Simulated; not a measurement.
**NbGe2P4 bilayer (AB) in a perpendicular field**

What dipole does a perpendicular field induce in the NbGe2P4 bilayer (AB)? A positive field points along +c.

Calculated with an electronic-structure code; plane-wave DFT, PBEsol-D3(BJ), built-in PAW.

## Step 1: Set-up

The cell holds 14 atoms: 8 P, 4 Ge and 2 Nb. Cell: a = 3.580 Å, b = 3.580 Å, c = 72.623 Å, α = 90.0°, β = 90.0°, γ = 120.0°. Regions: layer 1: NbGe2P4, 7 atoms (4 P, 2 Ge and 1 Nb); layer 2: NbGe2P4, 7 atoms (4 P, 2 Ge and 1 Nb). Vacuum lies along c.

## Step 2: Relaxation

The starting cell is a guess, so the in-plane lattice and the atoms are relaxed first, with the slab cut off from its images along the normal.

input.yaml

```yaml
crystal:
  lattice:
    - [3.58, 0.0, 0.0]
    - [-1.79, 3.1003709455, 0.0]
    - [0.0, 0.0, 72.6226058694]
  atoms:
    - { symbol: P, position: [0.0, 0.0, 0.3566382628] }
    - { symbol: Ge, position: [0.3333333333, 0.6666666667, 0.3670147741] }
    - { symbol: P, position: [0.3333333333, 0.6666666667, 0.3973083717] }
    - { symbol: Nb, position: [0.0, 0.0, 0.4173032777], spin: 1.0 }
    - { symbol: P, position: [0.3333333333, 0.6666666667, 0.4372981838] }
    - { symbol: Ge, position: [0.3333333333, 0.6666666667, 0.4675917814] }
    - { symbol: P, position: [0.0, 0.0, 0.4779682926] }
    - { symbol: P, position: [0.3333333333, 0.6666666667, 0.5220317074] }
    - { symbol: Ge, position: [0.6666666667, 0.3333333333, 0.5324082186] }
    - { symbol: P, position: [0.6666666667, 0.3333333333, 0.5627018162] }
    - { symbol: Nb, position: [0.3333333333, 0.6666666667, 0.5826967223], spin: 1.0 }
    - { symbol: P, position: [0.6666666667, 0.3333333333, 0.6026916283] }
    - { symbol: Ge, position: [0.6666666667, 0.3333333333, 0.6329852259] }
    - { symbol: P, position: [0.3333333333, 0.6666666667, 0.6433617372] }
  periodic: [true, true, false]
magnetization:
  spin_polarized: true
kpoints:
  mp_grid: { grid: [12, 12, 1] }
hamiltonian:
  xc: pbesol
  dispersion: d3bj
scf:
  occupations: { method: fermi_dirac, width: 0.05 }
  convergence: { dr2_threshold: 1.0e-09 }
relax:
  f_tol: 0.004
  max_steps: 90
  cell: {}
output:
  write_potential: true
  write_density: true
  volumetric_format: npy
```

Started as:

```console
$ dft run input.yaml --threads 4 --pin off --max-ram 12288MiB --backend cpu --events-out ev --progress --plain --runs-dir out
```

Numbers of over 12 decimals in the logs are rounded to 6 here.

The log of the run:

```text
Warning: relax.cell: scf.convergence.dr2_threshold = 1e-9 eV is looser than the 1.47363297011e-10 eV advised for a relaxation that steers and ends on the stress (1e-10 eV for each atom of the cell: 14, times the square of relax.cell.stress_2d_tol = 0.05 N/m over 30.8 Å (the atoms' height at the walk's start and 5 Å past either face), 1.622e-2 GPa, over a crystal's default 0.05). What an SCF threshold leaves in a stress goes as its square root, and in the free energy as the threshold itself, and one threshold admits the most on a small cell: [figures from the program's tests cut] Set scf.convergence.dr2_threshold to 1.47363297011e-10 eV or tighter. [rest of the remark cut]
Engine: dft, x86_64-unknown-linux-gnu
Pseudopotentials: kind: paw
Pseudopotential: P, paw, valence charge 5, recommended cutoff 420 eV (normal), P.paw
Pseudopotential: Ge, paw, valence charge 14, recommended cutoff 420 eV (normal), Ge.paw
Pseudopotential: Nb, paw, valence charge 13, recommended cutoff 420 eV (normal), Nb.paw
Functional definition: PBEsol
  exchange = pbesol_x
  correlation = pbesol_c
Crystal: 14 atoms, lattice volume = 806.062 Å³
Basis set: ecut = 420 eV, 15501 PW (Γ), exchange–correlation on 48×48×972 points (8 copies of the dense FFT grid, shifted against one another)
Bands: 76, of which v1, the nominal top of the filled ones, is band 61 counted from 1 (60 counted from 0)
Symmetry: 6 space group operations
Space group: P3m1 (ITA 156), of the structure as read, at distance tolerance 9.3e-5 Å
Magnetic group: BNS 156.49 (UNI 1279), of the structure as read, at distance tolerance 9.3e-5 Å
k-points: 19 of 144 (time reversal used)
Non-local potential: P, projectors of the file, l = 0: 2, l = 1: 2, l = 2: 2
Non-local potential: Ge, projectors of the file, l = 0: 2, l = 1: 2, l = 2: 3, l = 3: 1
Non-local potential: Nb, projectors of the file, l = 0: 3, l = 1: 2, l = 2: 2, l = 3: 1
PAW form: soft (Blöchl's): semilocal exchange-correlation on the pseudo side does not see the compensation charge
PAW frozen core: P, regenerated for the run's functional, and the local potential with it (the file was generated under x = pbe(κ = 0.804, μ = 0.219515), c = pbe(β = 0.066725))
PAW frozen core: Ge, regenerated for the run's functional, and the local potential with it (the file was generated under x = pbe(κ = 0.804, μ = 0.219515), c = pbe(β = 0.066725))
PAW frozen core: Nb, regenerated for the run's functional, and the local potential with it (the file was generated under x = pbe(κ = 0.804, μ = 0.219515), c = pbe(β = 0.066725))
PAW one-centre angular grid: P, 110 points (default); XC on 64 Gauss nodes
PAW one-centre angular grid: Ge, 590 points (default); XC on 64 Gauss nodes
PAW one-centre angular grid: Nb, 590 points (default); XC on 64 Gauss nodes
Initial density: superposition of atomic densities (neutral atoms: chi_scale 0, normalization atom)
Starting moments: Σ|m| = 2 μB on 2 of 14 sites
Initial wavefunctions: pseudopotential atomic-orbital guess
Functional: x = pbesol(κ = 0.804, μ = 0.123457), c = pbesol(β = 0.046)
SCF iter   1: F=—  HF=-31933.164661 eV  |F-HF|=—  |Δ(HF+E_count)|=         —  Δρ=1.78e-2 (↑1.78e-2 ↓1.56e-2)  dr2=1.34e1  dr2_m=7.83e-2  M=1.134 μB ∫|m|=1.363 μB  β_m=0.30  ethr=3.10e-3  ⟨swp⟩=12.7  Hψ=18284  notcnv=0  defer=16
Mixer restart at iter 1: flushing history
preconditioner: auto → LDOS  [metal: Δε(μ)=0.017 eV  Ē_g=8.491 eV  σ=0.050 eV  W_gap=0.08  n_scr=46 (ndim 8)  ℏωp=10.6 eV  f_vac=0.658  D(μ)=4.81/eV (n_scr^D=24)]
spin=Collinear: LDOS preconditioning applied to the charge; magnetization (m = ρ↑ − ρ↓) channel mixes plain (no charge-response kernel on spin).
SCF iter   2: F=—  HF=-31931.035377 eV  |F-HF|=—  |Δ(HF+E_count)|=    2.13e0  Δρ=1.13e-2 (↑1.13e-2 ↓9.91e-3)  dr2=4.65e0  dr2_m=4.20e-2  M=1.051 μB ∫|m|=1.285 μB  β_m=0.50  ethr=3.10e-3  ⟨swp⟩=3.7  Hψ=6186  notcnv=0  defer=336
SCF iter   3: F=—  HF=-31930.281218 eV  |F-HF|=—  |Δ(HF+E_count)|=   7.54e-1  Δρ=2.72e-3 (↑2.65e-3 ↓2.72e-3)  dr2=1.07e-1  dr2_m=8.64e-3  M=0.855 μB ∫|m|=1.039 μB  β_m=0.63  ethr=3.10e-3  ⟨swp⟩=3.2  Hψ=4943  notcnv=0  defer=336
SCF iter   4: F=—  HF=-31930.341542 eV  |F-HF|=—  |Δ(HF+E_count)|=         —  Δρ=2.03e-3 (↑2.03e-3 ↓1.66e-3)  dr2=1.34e-2  dr2_m=2.37e-2  M=0.373 μB ∫|m|=0.506 μB  β_m=0.63  ethr=8.80e-5  ⟨swp⟩=4.4  Hψ=7514  notcnv=0  defer=284
SCF iter   5: F=—  HF=-31930.344899 eV  |F-HF|=—  |Δ(HF+E_count)|=   3.36e-3  Δρ=1.11e-3 (↑1.10e-3 ↓1.11e-3)  dr2=4.00e-4  dr2_m=8.88e-3  M=0.237 μB ∫|m|=0.333 μB  β_m=0.81  ethr=1.10e-5  ⟨swp⟩=3.1  Hψ=6138  notcnv=0  defer=284
SCF iter   6: F=—  HF=-31930.350118 eV  |F-HF|=—  |Δ(HF+E_count)|=   5.22e-3  Δρ=2.91e-4 (↑2.91e-4 ↓2.89e-4)  dr2=1.38e-3  dr2_m=4.23e-4  M=0.056 μB ∫|m|=0.085 μB  β_m=0.71  ethr=3.28e-7  ⟨swp⟩=4.9  Hψ=9243  notcnv=0  defer=284
SCF iter   7: F=—  HF=-31930.349773 eV  |F-HF|=—  |Δ(HF+E_count)|=   3.45e-4  Δρ=9.72e-5 (↑9.09e-5 ↓9.72e-5)  dr2=4.76e-5  dr2_m=5.21e-5  M=0.022 μB ∫|m|=0.035 μB  β_m=0.76  ethr=3.28e-7  ⟨swp⟩=2.8  Hψ=5732  notcnv=0  defer=284
SCF iter   8: F=—  HF=-31930.349899 eV  |F-HF|=—  |Δ(HF+E_count)|=   1.26e-4  Δρ=2.86e-5 (↑2.54e-5 ↓2.86e-5)  dr2=6.89e-6  dr2_m=4.49e-6  M=0.006 μB ∫|m|=0.010 μB  β_m=0.78  ethr=3.90e-8  ⟨swp⟩=3.4  Hψ=6980  notcnv=0  defer=284
SCF iter   9: F=—  HF=-31930.349911 eV  |F-HF|=—  |Δ(HF+E_count)|=   1.24e-5  Δρ=6.15e-6 (↑6.14e-6 ↓6.15e-6)  dr2=1.15e-6  dr2_m=1.62e-7  M=0.001 μB ∫|m|=0.001 μB  β_m=0.71  ethr=5.64e-9  ⟨swp⟩=3.2  Hψ=6771  notcnv=0  defer=284
SCF iter  10: F=—  HF=-31930.349911 eV  |F-HF|=—  |Δ(HF+E_count)|=   7.20e-8  Δρ=2.15e-6 (↑2.15e-6 ↓2.02e-6)  dr2=7.06e-8  dr2_m=2.14e-8  M=0.000 μB ∫|m|=0.000 μB  β_m=0.72  ethr=9.44e-10  ⟨swp⟩=2.9  Hψ=6103  notcnv=0  defer=284
SCF iter  11: F=—  HF=-31930.349911 eV  |F-HF|=—  |Δ(HF+E_count)|=   1.02e-7  Δρ=7.90e-7 (↑7.77e-7 ↓7.90e-7)  dr2=3.06e-9  dr2_m=3.77e-9  M=-0.000 μB ∫|m|=0.000 μB  β_m=0.82  ethr=5.79e-11  ⟨swp⟩=3.2  Hψ=6318  notcnv=0  defer=284
SCF iter  12: F=—  HF=-31930.349911 eV  |F-HF|=—  |Δ(HF+E_count)|=   1.82e-8  Δρ=2.79e-7 (↑2.79e-7 ↓2.73e-7)  dr2=4.87e-10  dr2_m=5.06e-10  M=-0.000 μB ∫|m|=0.000 μB  β_m=0.91  ethr=2.50e-12  ⟨swp⟩=3.7  Hψ=7304  notcnv=0  defer=284
SCF iter  13: F=-31930.349911 eV  HF=-31930.349911 eV  |F-HF|=1.27e-9  |Δ(HF+E_count)|=   2.75e-9  Δρ=8.89e-8 (↑8.30e-8 ↓8.89e-8)  dr2=9.60e-11  dr2_m=4.34e-11  M=-0.000 μB ∫|m|=0.000 μB  ethr=1.00e-12  ⟨swp⟩=8.3  Hψ=21721  notcnv=0
[...]
eigensolver tolerance schedule: the retry pair's looser diagonalisation over-reported the residual by 2035.14 of it (diagonalisation noise at 0.71 of the residual, at the tolerance the schedule requests for it); recorded, not acted on — ethr = c·dr2/N_el stays at c = 1.0e-1
spin=Collinear: LDOS preconditioning applied to the charge; magnetization (m = ρ↑ − ρ↓) channel mixes plain (no charge-response kernel on spin).
SCF iter   2: F=—  HF=-31932.774622 eV  |F-HF|=—  |Δ(HF+E_count)|=   3.79e-4  Δρ=4.04e-6 (↑4.04e-6 ↓4.03e-6)  dr2=2.15e-7  dr2_m=3.67e-11  M=-0.000 μB ∫|m|=0.000 μB  β_m=0.50  ethr=3.10e-10  ⟨swp⟩=5.2  Hψ=10134  notcnv=0
SCF iter   3: F=—  HF=-31932.774622 eV  |F-HF|=—  |Δ(HF+E_count)|=   5.27e-8  Δρ=1.74e-6 (↑1.74e-6 ↓1.73e-6)  dr2=2.09e-8  dr2_m=1.64e-11  M=-0.000 μB ∫|m|=0.000 μB  β_m=0.60  ethr=1.76e-10  ⟨swp⟩=2.1  Hψ=4836  notcnv=0
SCF iter   4: F=—  HF=-31932.774622 eV  |F-HF|=—  |Δ(HF+E_count)|=   3.64e-8  Δρ=2.08e-7 (↑2.08e-7 ↓2.04e-7)  dr2=1.22e-9  dr2_m=3.49e-12  M=-0.000 μB ∫|m|=0.000 μB  β_m=0.57  ethr=1.72e-11  ⟨swp⟩=3.2  Hψ=6263  notcnv=0
SCF iter   5: F=-31932.774622 eV  HF=-31932.774622 eV  |F-HF|=4.19e-9  |Δ(HF+E_count)|=   5.36e-9  Δρ=7.55e-8 (↑7.55e-8 ↓6.55e-8)  dr2=1.74e-10  dr2_m=9.58e-13  M=-0.000 μB ∫|m|=0.000 μB  ethr=1.00e-12  ⟨swp⟩=12.8  Hψ=25607  notcnv=0
the starting moments were not kept: the SCF closed with an absolute magnetisation of 5.1e-6 μB, where they sum to 2 μB in size (2 sites). That is at most 0.1 of that sum. Measured as dr2_m measures the in/out step, that magnetisation stands 1.5e-12 eV from none, at or under the dr2_threshold of 1.0e-9 eV: it is no larger than a step whose dr2_m would equal this threshold.
SCF 7 converged in 5 iterations: F = -31932.774622 eV  dr2 = 1.74e-10
relax step   7: F+E_penalty+E_count = -31932.77462229 eV  Δ(F+E_penalty+E_count) = +1.421e-3 eV  max|allowed force component| = 2.644e-3 eV/Å  Δτ_max = 0.0000 Å  P = +0.004 N/m  Ω = 780.201 Å³  fix = [c, alpha, beta]  reactions: c +0.000 N/m  stress off target by 4.31e-3 N/m on what of the cell is left free  SCF on the basis re-selected at this cell (its energy is not comparable with the rows above)  (5 SCF iters)
basis re-selected at this cell: Δ(F+E_penalty+E_count) = +1.421e-3 eV, ΔP = -0.019 N/m vs the last step (what re-selecting the basis moved, of the pressure what is left beyond the Pulay correction that the steps carried, after the strain that the cell walked since its last selection, with what the two solves' SCF thresholds leave and, on support functions, any second-order correction that the steps lacked; it is no m [...]
WARN: The output density's exchange-correlation potential varies sharply where the density is thin. Do not read a vacuum level from v_tot or v_xc, or from such a field of the output density. On a cell that repeats whose density bears no net charge and no dipole along the vacuum's axis use v_es (v_loc + v_h of the components); under efield.dipole_correction with no amplitude use v_es + v_field, which holds any externa [...]
SCF converged after 5 iterations
Magnetization: -0.0000 μB (61.0000 up, 61.0000 down)
Absolute magnetization: 0.0000 μB (∫|ρ↑−ρ↓|, with the PAW one-centre terms)
Spin contamination: 0.0000 ħ² per cell (⟨S²⟩ above its minimum at these occupations)
Per-site moments (μB) at R_I (Å): [(-2.2752465035554225e-8, 0.950272), (-2.3642880996583377e-8, 0.950272), (1.0132681627108401e-7, 0.950754), (-1.049346877985778e-6, 1.025978), (1.2046729087036085e-7, 0.949898), (-1.600091068075869e-8, 0.949898), (2.2468904451614128e-8, 0.953654), (1.98901664608454e-8, 0.950614), (-2.1293025107210322e-8, 0.950614), (1.2211775825718917e-7, 0.951662), (-1.2015017077499753e-6, 1.026189), (9.82151009267296e-8, 0.950584), (-2.6307389258899148e-8, 0.950388), (-2.5567392431068986e-8, 0.950388)]
Free energy (F): -31932.774622 eV
Harris-Foulkes:  -31932.774622 eV  (|F-HF|=4.19e-9)
Internal energy: -31932.737412 eV  (E = F + TS)
E sigma→0 (E₀):  -31932.756017 eV
Entropy (-TS):   -0.037210 eV (-2.658 meV/atom)
Fermi energy:    -5.595611 eV
--- Per-component energies (eV) ---
  E_band       = -2574.031802
  E_kinetic    = 1804.609998
  E_local      = -1292094.756503  (includes V_loc(G=0)·N_el)
  E_nonlocal   = 2201.119445
  E_hartree    = 644112.888323
  E_xc         = -1140.118213
  E_vxc        = -1173.767398  (∫ρ·V_xc dr)
  E_paw        = -18388.474553  (= ΣΔE_a)
  E_vpaw       = -1537.017518  (= ΣTr[D̂ρ^β])
  E_aug_tail   = 0.001222  (compensation charges beyond the density's cutoff)
  E_ewald      = 631572.204328
  E_disp       = -4.629390  (pairwise vdW)
  E_core_change = 4.417931  (= ΣΔE_core)
  E_smearing   = -0.037210  (= −TS)
  E_closure    = -0.000000  (closes the sum)
  Σ components = -31932.774622   (vs F -31932.774622, Δ=0.00e0)
--- Forces (eV/Å), atoms counted from 1 ---
  atom   1  P      0.00000000    -0.00000000    -0.00103303
  atom   2  Ge     0.00000000     0.00000000    -0.00017004
  atom   3  P      0.00000000    -0.00000000     0.00046427
  atom   4  Nb     0.00000000    -0.00000000     0.00133041
  atom   5  P      0.00000000    -0.00000000    -0.00215254
  atom   6  Ge     0.00000000     0.00000000     0.00064731
  atom   7  P      0.00000000    -0.00000000     0.00152200
  atom   8  P      0.00000000    -0.00000000    -0.00013911
  atom   9  Ge     0.00000000     0.00000000    -0.00264419
  atom  10  P      0.00000000    -0.00000000     0.00195573
  atom  11  Nb     0.00000000    -0.00000000     0.00017180
  atom  12  P      0.00000000    -0.00000000    -0.00073660
  atom  13  Ge    -0.00000000     0.00000000    -0.00027626
  atom  14  P      0.00000000    -0.00000000     0.00106062
  max |Σ_I F_I| component: 3.94e-7 eV/Å
--- 2D stress c σ (N/m, compression-positive) ---
        0.004315       0.000000       0.000000
        0.000000       0.004315       0.000000
        0.000000       0.000000       0.000000
  P = ½ c Tr σ = 0.0043 N/m
--- Band table (eV; the first three rows and the last of 38) ---
  k-point 0 ↑: bands = [... 57 lower, -5.8096, -5.7811, -5.7811, -5.2860, -4.5040, -2.8495, -2.7834, -2.5945, ... 11 higher]
  k-point 1 ↑: bands = [... 57 lower, -5.9883, -5.9526, -5.7059, -5.2206, -4.6467, -2.7881, -2.7475, -2.6041, ... 11 higher]
  k-point 2 ↑: bands = [... 57 lower, -6.3296, -6.2324, -5.8155, -5.3311, -5.1389, -3.2638, -3.0661, -3.0368, ... 11 higher]
  k-point 18 ↓: bands = [... 57 lower, -7.0712, -6.2854, -6.2577, -4.8962, -4.8115, -4.3073, -3.8924, -3.8881, ... 11 higher]
  the weakly bound empty levels are not read free of the cell's end (no_gap_told)
--- Relaxed structure (6 steps of the walk, 6 accepted, 1 SCFs on fresh bases) ---
  F+E_penalty+E_count = -31932.77462229 eV   max|allowed force component| = 2.644e-3 eV/Å   (the final SCF, on the basis selected at the relaxed cell)
  cell:  # Å, volume = 780.2011 Å³
    - [3.522103, 0, 0]
    - [-1.761051, 3.050231, 0]
    - [0, 0, 72.6226058694]
  atoms:
    - { symbol: P, position: [3.258837423575001e-17, -7.552537548908397e-19, 0.350174] }
    - { symbol: Ge, position: [0.333333, 0.666667, 0.365080] }
    - { symbol: P, position: [0.333333, 0.666667, 0.396818] }
    - { symbol: Nb, position: [4.144028104210821e-17, -7.552537548908418e-19, 0.416735] }
    - { symbol: P, position: [0.333333, 0.666667, 0.436456] }
    - { symbol: Ge, position: [0.333333, 0.666667, 0.468165] }
    - { symbol: P, position: [5.031422866913512e-17, -7.552537548908383e-19, 0.483310] }
    - { symbol: P, position: [0.333333, 0.666667, 0.516825] }
    - { symbol: Ge, position: [0.666667, 0.333333, 0.531756] }
    - { symbol: P, position: [0.666667, 0.333333, 0.563524] }
    - { symbol: Nb, position: [0.333333, 0.666667, 0.583257] }
    - { symbol: P, position: [0.666667, 0.333333, 0.603174] }
    - { symbol: Ge, position: [0.666667, 0.333333, 0.634906] }
    - { symbol: P, position: [0.333333, 0.666667, 0.649821] }
```

The job ended after 6.5 min (4 threads of Intel Xeon Platinum 8375C at 2.90GHz (Ice Lake), shared host; peak memory 3 GiB; 25 min of CPU time).

The steps of the relaxation:

| step | energy less that of the first step (eV) | largest force component (eV/Å) | volume (Å³) |
| --- | --- | --- | --- |
| 1 | 0.0000 | 3.0843 | 806.06 |
| 2 | -1.9784 | 1.2393 | 796.39 |
| 3 | -2.3930 | 0.2412 | 785.77 |
| 4 | -2.4252 | 0.0744 | 780.92 |
| 5 | -2.4261 | 0.0409 | 779.96 |
| 6 | -2.4261 | 0.0027 | 780.20 |
| 7* | -2.4247 | 0.0026 | 780.20 |

Relaxation steps marked * repeat the geometry before them on a plane-wave basis chosen anew for their cell, so energy and pressure can jump there.

Forces are held to the 6 operations that the run works with; a distortion that breaks them can't arise in this run.

| cell as run | before | after | change |
| --- | --- | --- | --- |
| a (Å) | 3.580 | 3.522 | -1.6 % |
| b (Å) | 3.580 | 3.522 | -1.6 % |

The atoms that moved most (Å, along periodic axes as changes of fractional coordinates times the final cell, across vacuum about the mean position):

| atom | dx | dy | dz | length |
| --- | --- | --- | --- | --- |
| P1 | 0.000 | 0.000 | -0.469 | 0.469 |
| P14 | 0.000 | 0.000 | 0.469 | 0.469 |
| P7 | 0.000 | 0.000 | 0.388 | 0.388 |
| P8 | 0.000 | 0.000 | -0.378 | 0.378 |
| Ge2 | 0.000 | 0.000 | -0.140 | 0.140 |
| Ge13 | 0.000 | 0.000 | 0.139 | 0.139 |
| P5 | 0.000 | 0.000 | -0.061 | 0.061 |
| P10 | 0.000 | 0.000 | 0.060 | 0.060 |

The relaxed structure:

```cif
data_structure
_symmetry_space_group_name_H-M 'P 1'
_symmetry_Int_Tables_number 1
_cell_length_a 3.5221
_cell_length_b 3.5221
_cell_length_c 72.6226
_cell_angle_alpha 90.000
_cell_angle_beta 90.000
_cell_angle_gamma 120.000
_cell_volume 780.20
loop_
_atom_site_label
_atom_site_type_symbol
_atom_site_fract_x
_atom_site_fract_y
_atom_site_fract_z
_atom_site_occupancy
P1 P 0.00000 0.00000 0.35017 1
Ge2 Ge 0.33333 0.66667 0.36508 1
P3 P 0.33333 0.66667 0.39682 1
Nb4 Nb 0.00000 0.00000 0.41673 1
P5 P 0.33333 0.66667 0.43646 1
Ge6 Ge 0.33333 0.66667 0.46816 1
P7 P 0.00000 0.00000 0.48331 1
P8 P 0.33333 0.66667 0.51683 1
Ge9 Ge 0.66667 0.33333 0.53176 1
P10 P 0.66667 0.33333 0.56352 1
Nb11 Nb 0.33333 0.66667 0.58326 1
P12 P 0.66667 0.33333 0.60317 1
Ge13 Ge 0.66667 0.33333 0.63491 1
P14 P 0.33333 0.66667 0.64982 1
```

Numbers from this step:

- energy at zero smearing: -31932.7560 eV

The lattice constant a goes from 3.580 to 3.522 Å.

(Continued in part 2 of 4.)

[Logs are printed without paths, hosts, clocks, repeated set-up lines and the standing remarks that a program may print on its own settings, such as how far it seeks lower states.]

[Hosts, paths, dates, database ids (printed as entryN), source tags and the programs' standing remarks are cut or masked in the printed files.]

[Maps of the electrostatic potential energy from the program leave out the sawtooth potential of an applied field or a dipole correction, so their vacuum need not be flat; planar profiles and work functions include it.]
